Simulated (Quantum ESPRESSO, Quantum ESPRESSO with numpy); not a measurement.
## What limits the mobility in KAgCl2 (invented, started as alpha-NaFeO2)

Estimate the carrier mobilities of KAgCl2 (invented, started as alpha-NaFeO2) from masses, dielectric constants, phonons and deformation potentials. The cell was relaxed beforehand at this level; its volume lies 10.5 % under that of the starting entry.

Program: Quantum ESPRESSO 7.5. Level of theory: DFT PBE, scalar-relativistic, plane waves, GBRV ultrasoft pseudopotentials. Results are calculated unless marked as measured.

### 1. Set-up

It takes space group R-3m (No. 166, trigonal). The conventional cell has a = 4.231 Å, b = 4.231 Å, c = 20.139 Å, α = 90.00°, β = 90.00°, γ = 120.00°. Nearest to K lie 6 Cl at 3.10 Å. Nearest to Ag lie 6 Cl at 2.84 Å. Cl has 3 Ag at 2.84 Å and 3 K at 3.10 Å nearest. Farther neighbours and most contacts between anions are not listed.

### 2. Ground state

The self-consistent density of the unstrained cell, on which its band runs build.

Contents of scf.in:

```
&CONTROL
  calculation = 'scf'
  prefix      = 'x'
  outdir      = './tmp'
  pseudo_dir  = './pseudo'
  tprnfor     = .true.
  tstress     = .true.
/
&SYSTEM
  ibrav       = 0
  nat         = 4
  ntyp        = 3
  ecutwfc     = 40.0
  ecutrho     = 240.0
  occupations = 'fixed'
  nbnd        = 23
/
&ELECTRONS
  conv_thr         = 1.0d-12
  mixing_beta      = 0.7
  electron_maxstep = 100
/
ATOMIC_SPECIES
 K      39.0983  K.upf
 Ag    107.8682  Ag.upf
 Cl     35.4500  Cl.upf
CELL_PARAMETERS angstrom
     2.115477599    1.221371561    6.713040759
    -2.115477599    1.221371561    6.713040759
     0.000000000   -2.442743122    6.713040759
ATOMIC_POSITIONS crystal
 K      0.000000000   0.000000000   0.000000000
 Ag     0.500000000   0.500000000   0.500000000
 Cl     0.238412762   0.238412762   0.238412762
 Cl     0.761587238   0.761587238   0.761587238
K_POINTS automatic
 6 6 6 0 0 0
```

The run is started by

```
> OMP_NUM_THREADS=1 mpirun -n 4 pw.x -nk 4 -in scf.in > scf.out
```

The program printed:

```text
Program PWSCF v.7.5

     This program is part of the open-source Quantum ESPRESSO suite
     for quantum simulation of materials; please cite
         "P. Giannozzi et al., J. Phys.:Condens. Matter 21 395502 (2009);
         "P. Giannozzi et al., J. Phys.:Condens. Matter 29 465901 (2017);
         "P. Giannozzi et al., J. Chem. Phys. 152 154105 (2020);
     in publications or presentations arising from this work. More details at

     Message from routine setup:
[...]
Computing stress (Cartesian axis) and pressure

     negative rho (up, down):  2.952E-02 0.000E+00
          total   stress  (Ry/bohr**3)                   (kbar)     P=       -2.06
  -0.00001204  -0.00000000  -0.00000000           -1.77       -0.00       -0.00
   0.00000000  -0.00001204   0.00000000            0.00       -1.77        0.00
   0.00000000   0.00000000  -0.00001801            0.00        0.00       -2.65

     Writing all to output data dir ./tmp/x.save/ :
     XML data file, charge density, pseudopotentials, collected wavefunctions

   JOB DONE.
[key lines of the parts left out:]
!    total energy              =    -419.53761225 Ry
convergence has been achieved in  16 iterations
```

Elapsed: 39 s, on 4 MPI ranks of Intel Xeon Platinum 8559C (Emerald Rapids), shared host; peak memory 0.15 GiB.

Numbers from this step:

```
free energy                  : -5708.1000 eV
energy per atom              : -1427.0250 eV
volume per atom              : 26.02 Å³
pressure                     : -0.2063 GPa
gap on the ground-state mesh : 2.553 eV
```

At this level the gap is 2.55 eV on the k-mesh of the self-consistent run, which can miss the band edges.

### 3. Effective masses

The curvature is taken from levels at small steps around each extremum, in 13 directions and at two step lengths.

Contents of bands.in:

```
&CONTROL
  verbosity = 'high'
  calculation = 'bands'
  prefix      = 'x'
  outdir      = './tmp'
  pseudo_dir  = './pseudo'
/
&SYSTEM
  nbnd = 31
  ibrav       = 0
  nat         = 4
  ntyp        = 3
  ecutwfc     = 40.0
  ecutrho     = 240.0
  occupations = 'fixed'
/
&ELECTRONS
  diago_full_acc = .true.
  diago_thr_init = 1.0d-9
  conv_thr         = 1.0d-12
  mixing_beta      = 0.7
  electron_maxstep = 100
/
ATOMIC_SPECIES
 K      39.0983  K.upf
 Ag    107.8682  Ag.upf
 Cl     35.4500  Cl.upf
CELL_PARAMETERS angstrom
     2.115477599    1.221371561    6.713040759
    -2.115477599    1.221371561    6.713040759
     0.000000000   -2.442743122    6.713040759
ATOMIC_POSITIONS crystal
 K      0.000000000   0.000000000   0.000000000
 Ag     0.500000000   0.500000000   0.500000000
 Cl     0.238412762   0.238412762   0.238412762
 Cl     0.761587238   0.761587238   0.761587238
K_POINTS crystal
 159
   0.000000000  0.000000000  0.000000000 1
   0.002693510 -0.002693510  0.000000000 1
   0.001555099  0.001555099 -0.003110197 1
   0.008547309  0.008547309  0.008547309 1
   0.003004220 -0.000804978 -0.002199241 1
   0.000804978 -0.003004220  0.002199241 1
   0.007948459  0.004139261  0.006043860 1
  -0.004139261 -0.007948459 -0.006043860 1
      [... 151 more points cut here ...]
```

The run is started by

```
> OMP_NUM_THREADS=1 mpirun -n 4 pw.x -nk 4 -in bands.in > bands.out
```

The program printed:

```text
[banner, memory and clock lines left out]
Program PWSCF v.7.5

     Atomic positions and unit cell read from directory:
     ./tmp/x.save/

     Message from routine setup:
     using ibrav=0 with symmetry is DISCOURAGED, use correct ibrav instead

     G-vector sticks info

     bravais-lattice index     =            0
     lattice parameter (alat)  =      13.4996  a.u.
     unit-cell volume          =     702.3011 (a.u.)^3
     number of atoms/cell      =            4
     number of atomic types    =            3
     number of electrons       =        42.00
[...]
12.2625  12.2630  12.9178  12.9204  13.4492  13.4493  13.8021

          k =-0.0000 0.0000 0.0091 (  2959 PWs)   bands (ev):

[...]
12.2628  12.2628  12.9184  12.9184  13.4513  13.4513  13.8006

     [... levels at further points cut ...]
          k = 0.0525 0.9223-0.2299 (  2998 PWs)   bands (ev):

[...]
-7.6458  -7.5371   1.1056   1.5891   1.6708   1.8683   2.2831   2.3606
     2.9043   3.0370   3.1498   4.1039   4.3246   9.0499  10.0372  11.2847
    12.2609  13.0711  13.1795  13.4170  13.7609  14.2701  15.1935

     XML data file, pseudopotentials, collected wavefunctions
```

The job ended after 1.8 min (4 MPI ranks; peak memory 0.12 GiB; 7.1 min of CPU time).

This step gave:

```
gap                             : 2.553 eV
least direct gap at the extrema : 2.661 eV
```

Principal masses from central differences at 0.008 and 0.03 1/Å; none where several bands meet, where no mass tensor could be fitted or where the gap at the point is too small for a parabola; 0.04 and 0.08 1/Å away from Γ, extrapolated to zero step, since the plane-wave count jumps with k. Band extrema:

```csv
band,point,k1,k2,k3,valleys in the zone,degeneracy,E - E_VBM (eV),direct gap there (eV),m1 (m_e),m2 (m_e),m3 (m_e),DOS mass of one valley (m_e),conductivity mass (m_e),non-parabolicity (1/eV)
conduction,Γ,0,0,0,1,1,2.553,2.661,0.378,0.378,0.432,0.395,0.395,-
valence,T,-0.5,-0.5,0.5,1,2,0,3.525,-,-,-,-,-,-
valence,L,0,0,0.5,3,1,-0.0791,4.731,1.03,3.44,26.7,4.55,2.3,-
```

The refined gap is 2.553 eV, within a few meV of the value on the ground-state mesh.

### 4. Deformation potentials

Levels of different cells share no zero. Differences between bands need none; single edges are taken against the potential at the nuclei and a deep semicore band.

This step: DFT PBE, scalar-relativistic, plane waves, GBRV ultrasoft pseudopotentials (Quantum ESPRESSO with numpy post-processing).

This step gave:

| Item | Value |
| --- | --- |
| modulus for uniform scaling (Voigt) | 28.3 GPa |
| conduction volume potential | -2.754 eV, from the deepest semicore band |
| valence volume potential | -1.523 eV, from the deepest semicore band |
| bulk modulus | 28 GPa |
| volume deformation potential of the gap | -1.232 eV, dE_gap/dlnV |
| pressure coefficient of the gap | 41.6 meV/GPa |

Central differences at +-0.01; hydro per unit volume strain; mean over a degenerate set; potential at the nuclei: smooth potential under a Gaussian of 0.2 Å, mean over atoms; neither reference gives absolute potentials. Deformation, by row:

```csv
strain,band,point,kx (Å⁻¹),ky (Å⁻¹),kz (Å⁻¹),"dE/d(strain), from the electrostatic potential at the nuclei (eV)",the same from the deepest semicore band (eV),lowest branch less the mean (eV),highest branch less the mean (eV)
hydro,conduction,Γ,0,0,0,-2.735,-2.754,-,-
hydro,valence,T,0,0,-0.468,-1.503,-1.523,0,0
zz,conduction,Γ,0,0,0,-1.721,-3.05,-,-
zz,valence,T,0,0,-0.468,-0.95,-2.279,0,0
```

One per cent more volume, by uniform scaling, moves the gap of 2.55 eV by -12 meV.

### 5. Zone-centre phonons and dielectric response

Polar scattering is set by the two dielectric constants and the longitudinal optical modes, which linear response at the zone centre gives.

This step: DFT PBE, scalar-relativistic, plane waves, GBRV ultrasoft pseudopotentials (Quantum ESPRESSO 7.5).

Contents of ph.in:

```
phonons
&INPUTPH
  prefix = 'x'
  outdir = './tmp'
  fildyn = 'g.dyn'
  tr2_ph = 1.0d-16
  epsil  = .true.
/
0.000000000 0.000000000 0.000000000
```

scf.in is that of step 2.

The run is started by

```
> OMP_NUM_THREADS=1 mpirun -n 4 ph.x -nk 4 -in ph.in > ph.out
```

The program printed:

```text
[banner, memory and clock lines left out]
Program PHONON v.7.5

     ./tmp/x.save/

     IMPORTANT: XC functional enforced from input :
     Exchange-correlation= PBE
                           (   1   4   3   4   0   0   0)
     Any further DFT definition will be discarded
     Please, verify this is what you really want

     G-vector sticks info

     negative rho (up, down):  2.952E-02 0.000E+00
     Reading collected, re-writing distributed wavefunctions in ./tmp/

     Number and degeneracy of irreps per q-point
[...]
**************************************************************************

     Mode symmetry, D_3d (-3m)  point group:

     freq (   1-   1) =          1.7  [cm-1]   --> A_2u L_2'       I
     freq (   2-   3) =          5.7  [cm-1]   --> E_u  L_3'       I
     freq (   4-   5) =         61.9  [cm-1]   --> E_u  L_3'       I
     freq (   6-   6) =         84.2  [cm-1]   --> A_2u L_2'       I
     freq (   7-   8) =         89.9  [cm-1]   --> E_g  L_3        R
     freq (   9-  10) =        132.9  [cm-1]   --> E_u  L_3'       I
     freq (  11-  11) =        144.9  [cm-1]   --> A_2u L_2'       I
     freq (  12-  12) =        171.3  [cm-1]   --> A_1g L_1        R
```

Run time: 20 min. Hardware: 4 MPI ranks; peak memory 0.32 GiB; 81 min of CPU time.

ε∞:

```
3.32 0.00 0.00
0.00 3.32 0.00
0.00 0.00 2.99
```

Born charge (rows field, columns displacement), before the sum rule (e), principal values of the symmetric part by kind of site:

```csv
atom,atoms with these values,low,middle,high,mean
K1,1,1.09,1.09,1.44,1.20
Ag2,1,0.89,1.51,1.51,1.30
Cl3,2,-1.31,-1.31,-1.17,-1.26
```

In full for Ag2:

```
1.51 0.00 0.00
0.00 1.51 0.00
0.00 0.00 0.89
```

Normalised displacements of the dynamical-matrix file; no sum rule. Modes at Γ, with each element's share of the kinetic energy:

```csv
mode,frequency (cm⁻¹),symmetry,K %,Ag %,Cl %
1,1.7,A_2u L_2' I,18,49,33
2,5.7,E_u L_3' I,18,49,33
3,5.7,E_u L_3' I,18,49,33
4,61.9,E_u L_3' I,26,50,24
5,61.9,E_u L_3' I,26,50,24
6,84.2,A_2u L_2' I,7,49,44
7,89.9,E_g L_3 R,0,0,100
8,89.9,E_g L_3 R,0,0,100
9,132.9,E_u L_3' I,56,1,44
10,132.9,E_u L_3' I,56,1,44
11,144.9,A_2u L_2' I,75,2,23
12,171.3,A_1g L_1 R,0,0,100
```

Displacements in mode 4 (61.9 cm⁻¹), the largest set to 1:
```
K1  -1.00  0.00  0.00
Ag2  0.83  0.00  0.00
Cl3 -0.71  0.00  0.00
Cl4 -0.71  0.00  0.00
```

Displacements in mode 7 (89.9 cm⁻¹), the largest set to 1:
```
K1   0.00  0.00  0.00
Ag2  0.00  0.00  0.00
Cl3  1.00  0.00  0.00
Cl4 -1.00  0.00  0.00
```

The principal values of the ε∞ are 2.99, 3.32 and 3.32. Mean Born charge (rows field, columns displacement), before the sum rule: K1 1.20, Ag2 1.30, Cl3 -1.26 e.

### 6. dynmat.x

The dynamical matrix is diagonalised with the sum rule, and the modes' dipoles give the ionic part of the static constant.

Contents of dynmat.in:

```
&INPUT
  fildyn = 'g.dyn'
  asr    = 'simple'
  fileig = 'dynmat.eig'
  lperm  = .true.
/
```

The run is started by

```
> dynmat.x -in dynmat.in > dynmat.out
```

The program printed:

```text
[banner, memory and clock lines left out]
Program DYNMAT v.7.5

     Reading Dynamical Matrix from file g.dyn
     ...Force constants read
     ...epsilon and Z* read
     A direction for q was not specified:TO-LO splitting will be absent

     Polarizability (A^3 units)
     multiply by 0.575544 for Clausius-Mossotti correction
        19.234557    0.000000    0.000000
        -0.000000   19.234557   -0.000000
        -0.000000   -0.000000   16.499337

     IR activities are in (D/A)^2/amu units

# mode   [cm-1]    [THz]      IR
    1     -0.00   -0.0000    0.0000
[...]
freq (    8) =       2.690856 [THz] =      89.757310 [cm-1]
[...]
freq (    9) =       3.981908 [THz] =     132.822163 [cm-1]
[...]
freq (   10) =       3.981908 [THz] =     132.822163 [cm-1]
[...]
freq (   11) =       4.346954 [THz] =     144.998787 [cm-1]
[...]
freq (   12) =       5.136703 [THz] =     171.341961 [cm-1]
[...]
( -0.000000   0.000000    -0.000000   0.000000    -0.707107   0.000000   )
 ( -0.000000   0.000000    -0.000000   0.000000     0.707107   0.000000   )
 **************************************************************************
```

Wall time 0.55 s (1 thread); peak memory 0.18 GiB.

Unit eigenvectors of the mass-weighted matrix after the sum rule; no LO-TO term. The modes at Γ (shares of kinetic energy by element, %):

```csv
mode,frequency (cm⁻¹),symmetry,K %,Ag %,Cl %
1,0.0,A_2u L_2' I,18,50,33
2,0.0,E_u L_3' I,18,50,33
3,0.0,E_u L_3' I,18,50,33
4,61.6,E_u L_3' I,26,50,24
5,61.6,E_u L_3' I,26,50,24
6,84.2,A_2u L_2' I,7,49,44
7,89.8,E_g L_3 R,0,0,100
8,89.8,E_g L_3 R,0,0,100
9,132.8,E_u L_3' I,56,1,44
10,132.8,E_u L_3' I,56,1,44
11,145.0,A_2u L_2' I,75,2,23
12,171.3,A_1g L_1 R,0,0,100
```

Each mode apart, no LO-TO term. Lines of the infrared spectrum (strongest = 100):

```csv
position (cm⁻¹),lines merged,label,"IR intensity, relative"
62,2,E_u L_3' I,22
84,1,A_2u L_2' I,14
90,2,E_g L_3 R,0.0
133,2,E_u L_3' I,100
145,1,A_2u L_2' I,43
171,1,A_1g L_1 R,0.0
```

ε₀ (ions relaxed, fixed cell):

```
9.91 0.00 0.00
0.00 9.91 0.00
0.00 0.00 7.60
```

The highest mode in this list at Γ, 171.3 cm⁻¹, is mostly motion of Cl (100 % of the kinetic energy). The infrared spectrum is led by the line at 133 cm⁻¹ (E_u L_3' I), followed by 145 (A_2u L_2' I) and 62 (E_u L_3' I).

### 7. Zone-centre modes with the field of longitudinal waves

Contents of dynmat.in:

```
&INPUT
  fildyn = 'g.dyn'
  asr    = 'simple'
  fileig = 'dynmat.eig'
  q(1)   = 1.0
  q(2)   = 0.0
  q(3)   = 0.0
/
```

The run is started by

```
> dynmat.x -in dynmat.in > dynmat.out
```

The program printed:

```text
[banner, memory and clock lines left out]
Program DYNMAT v.7.5

     Reading Dynamical Matrix from file g.dyn
     ...Force constants read
     ...epsilon and Z* read

     Polarizability (A^3 units)
     multiply by 0.575544 for Clausius-Mossotti correction
        19.234557    0.000000    0.000000
        -0.000000   19.234557   -0.000000
        -0.000000   -0.000000   16.499337

     IR activities are in (D/A)^2/amu units

# mode   [cm-1]    [THz]      IR
    1     -0.00   -0.0000    0.0000
    2     -0.00   -0.0000    0.0000
    3     -0.00   -0.0000    0.0000
[...]
freq (    8) =       2.690856 [THz] =      89.757310 [cm-1]
[...]
freq (    9) =       3.981908 [THz] =     132.822163 [cm-1]
[...]
freq (   10) =       4.346954 [THz] =     144.998787 [cm-1]
[...]
freq (   11) =       5.136703 [THz] =     171.341961 [cm-1]
[...]
freq (   12) =       5.767987 [THz] =     192.399346 [cm-1]
[...]
(  0.565211   0.000000     0.000000   0.000000     0.000000   0.000000   )
 (  0.565211   0.000000    -0.000000   0.000000    -0.000000   0.000000   )
 **************************************************************************
```

Run time: 0.55 s. Hardware: 1 thread; peak memory 0.18 GiB.

### 8. Zone-centre modes with the field of longitudinal waves

Contents of dynmat.in:

```
&INPUT
  fildyn = 'g.dyn'
  asr    = 'simple'
  fileig = 'dynmat.eig'
  q(1)   = 0.0
  q(2)   = 0.0
  q(3)   = 1.0
/
```

The run is started by

```
> dynmat.x -in dynmat.in > dynmat.out
```

The program printed:

```text
[banner, memory and clock lines left out]
Program DYNMAT v.7.5

     Reading Dynamical Matrix from file g.dyn
     ...Force constants read
     ...epsilon and Z* read

     Polarizability (A^3 units)
     multiply by 0.575544 for Clausius-Mossotti correction
        19.234557    0.000000    0.000000
        -0.000000   19.234557   -0.000000
        -0.000000   -0.000000   16.499337

     IR activities are in (D/A)^2/amu units

# mode   [cm-1]    [THz]      IR
    1     -0.00   -0.0000    0.0000
    2     -0.00   -0.0000    0.0000
    3      0.00    0.0000    0.0000
[...]
freq (    8) =       2.895803 [THz] =      96.593595 [cm-1]
[...]
freq (    9) =       3.981908 [THz] =     132.822163 [cm-1]
[...]
freq (   10) =       3.981908 [THz] =     132.822163 [cm-1]
[...]
freq (   11) =       5.136703 [THz] =     171.341961 [cm-1]
[...]
freq (   12) =       6.038612 [THz] =     201.426425 [cm-1]
[...]
( -0.000000   0.000000     0.000000   0.000000     0.485654   0.000000   )
 ( -0.000000   0.000000     0.000000   0.000000     0.485654   0.000000   )
 **************************************************************************
```

Run time: 0.56 s. Hardware: 1 thread; peak memory 0.18 GiB.

### 9. Polaron and mobility models

The masses and dielectric data now enter closed formulas: Feynman's polaron for polar coupling.

This step: DFT PBE, scalar-relativistic, plane waves, GBRV ultrasoft pseudopotentials (Quantum ESPRESSO with numpy post-processing).

This step gave:

```
electron hydrogenic level : 64.2 meV, effective-mass donor or acceptor, conductivity mass and static constant
electron bohr radius      : 12.3 Å
```

Isotropic Froehlich model, one effective LO mode; binding, v, w, mass and radius near 0 K, while the mobility takes v and w at 300 K. Polarons, by row:

```csv
carrier,Froehlich alpha,alpha hw (meV),Feynman binding energy (meV),v,w,model mass v²/w² (band masses),radius (Å),Hellwarth mobility at 300 K (cm²/Vs)
electron,3.1,70.6,74.3,3.4,2.48,1.88,28.3,17.7
hole,8.98,205,263,9.94,1.27,61.5,3.94,0.168
```

Polar modes alone. Table of electron mobility, Hellwarth polaron by temperature:

```csv
temperature (K),"electron mobility, Hellwarth polaron (cm²/Vs)"
100,59.1
150,31.3
200,23.4
300,17.7
400,15.3
500,13.9
700,12.2
```

Polar modes alone. The hole mobility, Hellwarth polaron by temperature:

```csv
temperature (K),"hole mobility, Hellwarth polaron (cm²/Vs)"
100,1.03
150,0.334
200,0.208
300,0.168
400,0.176
500,0.189
700,0.21
```

Formulas: α = (e²/4πε₀ħ)(1/ε∞ − 1/ε₀)√(m/2ħω) with the density-of-states mass of one valley; Feynman's variational v and w at temperature (Ōsaka), with Hellwarth's mobility on the conductivity mass; acoustic rate ∝ D² kT g(E)/C; Brooks–Herring impurities; elastic rates added at each energy, and the polar term solved with its in-scattering on Rode's ladder of energies E ± ħω; hydrogenic level 13.6 eV · m/ε₀² on the conductivity mass.

The models took:

| Property | Result |
| --- | --- |
| masses from | DFT PBE, scalar-relativistic, plane waves, GBRV ultrasoft pseudopotentials  |
| coupling from | DFT PBE, scalar-relativistic, plane waves, GBRV ultrasoft pseudopotentials  |
| ε∞ | 3.212  |
| ε static | 9.142  |
| LO energy | 22.76 meV, effective (Hellwarth-Biaggio B) |
| electron DOS mass | 0.395 m_e, one valley and band |
| electron conductivity mass | 0.395 m_e |
| electron valleys or bands | 1  |
| hole DOS mass | 3.31 m_e, one valley and band |
| hole conductivity mass | 2.9 m_e |
| hole valleys or bands | 2  |

### 10. Outcome

| Item | Value |
| --- | --- |
| electron polaron | α = 3.1, binding 74.3 meV, Hellwarth mobility (polar modes) 17.7 cm²/Vs at 300 K |
| hole polaron | α = 8.98, binding 263 meV, Hellwarth mobility (polar modes) 0.168 cm²/Vs at 300 K |
| electron hydrogenic level | 64.2 meV, effective-mass donor or acceptor, conductivity mass and static constant |
| electron bohr radius | 12.3 Å |

What this shows: The electron couples with intermediate strength. The hole couples strongly (α over 6): the continuum model fails near the lattice spacing, and a small polaron is likely. No relaxation-time mobility is given for the electron: its polar coupling is too strong for a scattering picture. No relaxation-time mobility is given for the hole: its polar coupling is too strong for a scattering picture. The continuum model cannot tell whether a carrier traps itself on a few atoms, as holes do in many halides and oxides. The polaron radius of the hole lies under the size of the cell, where the continuum picture fails. These are closed-form models on parabolic, isotropic bands, good for trends. They leave out intervalley, optical deformation and piezoelectric scattering, so where polar coupling is weak the mobilities can be several times too high, for holes up to ten times. Semilocal functionals usually give gaps that are too small, and light masses that are too light along with them. Spin–orbit coupling is left out, which can shift and split bands of the heavier elements. The structure was built on a prototype and is not known to exist; its stability against other structures was not tested. Below cubic symmetry pressure strains the axes unequally, so the pressure coefficient is built from the potentials along the axes and differs from −a/B.

[Launcher and loader lines and one remark on files are left out of these logs.]

[Logs are printed without paths, hosts, clocks, repeated set-up lines and the standing remarks that a program may print on its own settings, such as how far it seeks lower states.]

[Hosts, paths, dates, database ids (printed as entryN), source tags and the programs' standing remarks are cut or masked in the printed files.]
